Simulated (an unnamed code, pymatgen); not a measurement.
# CdFe2Bi2: calculated diffraction lines

Space group I4/mmm (no. 139), a = 3.4724 Å, c = 19.3347 Å.

| site | atom | x | y | z |
| --- | --- | --- | --- | --- |
| 4e | Bi | 1/2 | 1/2 | 0.1369 |
| 2a | Cd | 0 | 0 | 0 |
| 4d | Fe | 0 | 1/2 | 1/4 |

The structure is made up (other elements in a known structure type) and was relaxed with DFT (PBE) in that symmetry; it need not be stable.

Q: Which lines appear with Cu Kα (mean) X-rays, λ = 1.54184 Å between 10° and 90°, and how strong are they (lines of intensity 0.5 or more; isotropic B of 0.78 Å² (Bi), 1.09 Å² (Cd) and 1.04 Å² (Fe))?

```tsv
2θ (°)	d (Å)	I	hkl
18.354	4.8337	8.4	004
26.072	3.4177	14.6	101
27.683	3.2225	4.0	006
29.214	3.0569	100.0	103
34.722	2.5836	22.8	105
36.598	2.4554	21.2	110
37.202	2.4168	19.7	008
37.803	2.3798	6.5	112
41.239	2.1891	28.5	114
41.788	2.1616	14.4	107
46.499	1.9530	20.3	116
46.997	1.9335	2.4	0 0 10
52.722	1.7362	17.0	200
53.177	1.7224	9.6	118
56.303	1.6340	2.3	204
58.890	1.5682	16.1	1 0 11
59.740	1.5479	3.1	211
60.580	1.5285	1.8	206
61.414	1.5097	21.7	213
64.684	1.4410	6.4	215
66.285	1.4101	12.3	208
67.864	1.3811	1.2	0 0 14
69.433	1.3536	6.2	217
69.820	1.3471	2.3	1 1 12
73.279	1.2918	2.3	2 0 10
77.798	1.2277	4.7	220
79.279	1.2084	0.7	0 0 16
79.280	1.2084	2.0	1 0 15
79.651	1.2037	7.2	1 1 14
80.765	1.1899	0.9	224
82.971	1.1638	11.0	2 1 11
83.708	1.1554	0.6	301
84.440	1.1472	0.7	226
85.172	1.1392	4.0	303
88.093	1.1089	1.3	305
89.187	1.0981	3.1	310
89.550	1.0946	5.0	228
89.915	1.0911	0.6	312
```

The strongest lines are 103 at 29.21°, 114 at 41.24° and 105 at 34.72°. Calculated with pymatgen: kinematic powder X-ray diffraction, neutral independent atoms without anomalous dispersion, Lorentz-polarisation factor of an unpolarised beam without monochromator.

Intensity goes as |F|² × multiplicity × Lorentz-polarisation factor, with F = Σ f exp(−B s²) × Σ exp 2πi(hx + ky + lz) over the elements, s = sin θ/λ (f in electrons):

| hkl | s (Å⁻¹) | Bi: f·T × phase sum | Cd: f·T × phase sum | Fe: f·T × phase sum | abs F | m | LP | I |
| --- | --- | --- | --- | --- | --- | --- | --- | --- |
| 103 | 0.164 | 71.73 × (3.39) | 39.94 × (2.00) | 20.77 × (0.00) | 322.8 | 8 | 28.6 | 100.0 |
| 004 | 0.103 | 77.51 × (-3.82) | 44.09 × (2.00) | 23.29 × (4.00) | 115.0 | 2 | 75.7 | 8.4 |
| 110 | 0.204 | 67.71 × (4.00) | 37.02 × (2.00) | 19.09 × (-4.00) | 268.5 | 4 | 17.6 | 21.2 |

For 103, |F| is 72 % of what all atoms in phase would give; for 004 it is 23 %.

Wall times of the underlying runs (CdFe2Bi2), all on 4 threads of Arm Neoverse V2, shared host:

| program | run | level | atoms | k-mesh | cutoff | wall time |
| --- | --- | --- | --- | --- | --- | --- |
| pymatgen | X-ray powder pattern | – | – | – | – | 1.3 s |
| unnamed code | cell relaxation | PBE, spin-polarised | 5 | 9×9×9 | 420 eV | 5.4 min |

[Logs are printed without paths, hosts, clocks, repeated set-up lines and the standing remarks that a program may print on its own settings, such as how far it seeks lower states.]

[A formula made up here can match a known compound.]
